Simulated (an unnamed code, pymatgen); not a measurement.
**From a powder pattern to the unit cell**

Radiation: neutrons of λ = 1.494 Å (absorption by B left out). One phase. It contains Hf, Sc and B.

Simulated with pymatgen: kinematic powder neutron diffraction, constant wavelength, bound coherent scattering lengths of natural elements, Lorentz factor 1/(sin² θ cos θ), nuclear scattering alone; isotropic B of 0.92 Å² (Hf), 1.07 Å² (Sc) and 1.35 Å² (B). Listed are lines of intensity 0.5 or more between 10° and 80°.

| 2θ (°) | d (Å) | I |
| --- | --- | --- |
| 17.605 | 4.8814 | 4.7 |
| 25.027 | 3.4476 | 4.6 |
| 30.765 | 2.8160 | 26.2 |
| 35.644 | 2.4407 | 50.1 |
| 35.688 | 2.4378 | 100.0 |
| 40.060 | 2.1810 | 3.5 |
| 44.048 | 1.9920 | 2.9 |
| 51.328 | 1.7248 | 96.2 |
| 51.360 | 1.7238 | 48.0 |
| 54.719 | 1.6254 | 1.8 |
| 57.959 | 1.5418 | 1.6 |
| 61.015 | 1.4715 | 7.2 |
| 61.073 | 1.4702 | 14.3 |
| 64.083 | 1.4080 | 62.0 |
| 67.003 | 1.3534 | 1.2 |
| 69.929 | 1.3035 | 2.2 |
| 75.486 | 1.2204 | 11.4 |
| 75.591 | 1.2189 | 22.7 |
| 78.294 | 1.1833 | 0.9 |
| 78.346 | 1.1826 | 0.9 |

**Task.** Index the lines, give the cell and say what the absences tell of the space group.

A cell with tetragonal axes accounts for every line: 1/d² = (h² + k²)/a² + l²/c². Least squares over the listed lines gives 1/a² = 0.084134 and 1/c² = 0.041968 Å⁻².

| 2θ (°) | 1/d² obs | hkl | 1/d² calc |
| --- | --- | --- | --- |
| 17.605 | 0.04197 | 001 | 0.04197 |
| 25.027 | 0.08413 | 100 | 0.08413 |
| 30.765 | 0.12610 | 101 | 0.12610 |
| 35.644 | 0.16787 | 002 | 0.16787 |
| 35.688 | 0.16827 | 110 | 0.16827 |
| 40.060 | 0.21024 | 111 | 0.21023 |
| 44.048 | 0.25201 | 102 | 0.25200 |
| 51.328 | 0.33614 | 112 | 0.33614 |
| 51.360 | 0.33653 | 200 | 0.33653 |
| 54.719 | 0.37850 | 201 | 0.37850 |
| 57.959 | 0.42067 | 210 | 0.42067 |
| 61.015 | 0.46184 | 103 | 0.46184 |
| 61.073 | 0.46263 | 211 | 0.46264 |
| 64.083 | 0.50441 | 202 | 0.50440 |
| 67.003 | 0.54597 | 113 | 0.54597 |
| 69.929 | 0.58854 | 212 | 0.58854 |
| 75.486 | 0.67148 | 004 | 0.67148 |
| 75.591 | 0.67307 | 220 | 0.67307 |
| 78.294 | 0.71424 | 203 | 0.71424 |
| 78.346 | 0.71504 | 221 | 0.71504 |

Cell: a = 3.4476 Å, c = 4.8814 Å; volume 58.0 Å³.

In the true structure no condition holds for general hkl: the lattice is primitive. The space group sets no further condition on zones or rows. Absences alone leave P4, P-4, P4/m, P422, P4mm, P-42m, P-4m2 and P4/mmm; intensities must choose among them.

The lines alone don't give the cell's content. In the model, 1 formula unit of HfScB2 fills the cell, 14.5 Å³ a site, density 7.01 g/cm³.

Structure used (HfScB2, P4/mmm (no. 123)):

| site | atom | x | y | z |
| --- | --- | --- | --- | --- |
| 1c | Hf | 1/2 | 1/2 | 0 |
| 1b | Sc | 0 | 0 | 1/2 |
| 1d | B | 1/2 | 1/2 | 1/2 |
| 1a | B | 0 | 0 | 0 |

The structure is made up (other elements in a known structure type) and was relaxed with DFT (PBE) in that symmetry; it need not be stable.

What the underlying runs cost (HfScB2), all on 4 threads of Arm Neoverse V2, shared host:

| program | run | level | atoms | k-mesh | cutoff | wall time |
| --- | --- | --- | --- | --- | --- | --- |
| pymatgen | neutron powder pattern | – | – | – | – | 1.1 s |
| unnamed code | cell relaxation | PBE | 4 | 8×8×6 | 420 eV | 8.5 s |

[A formula made up here can match a known compound.]
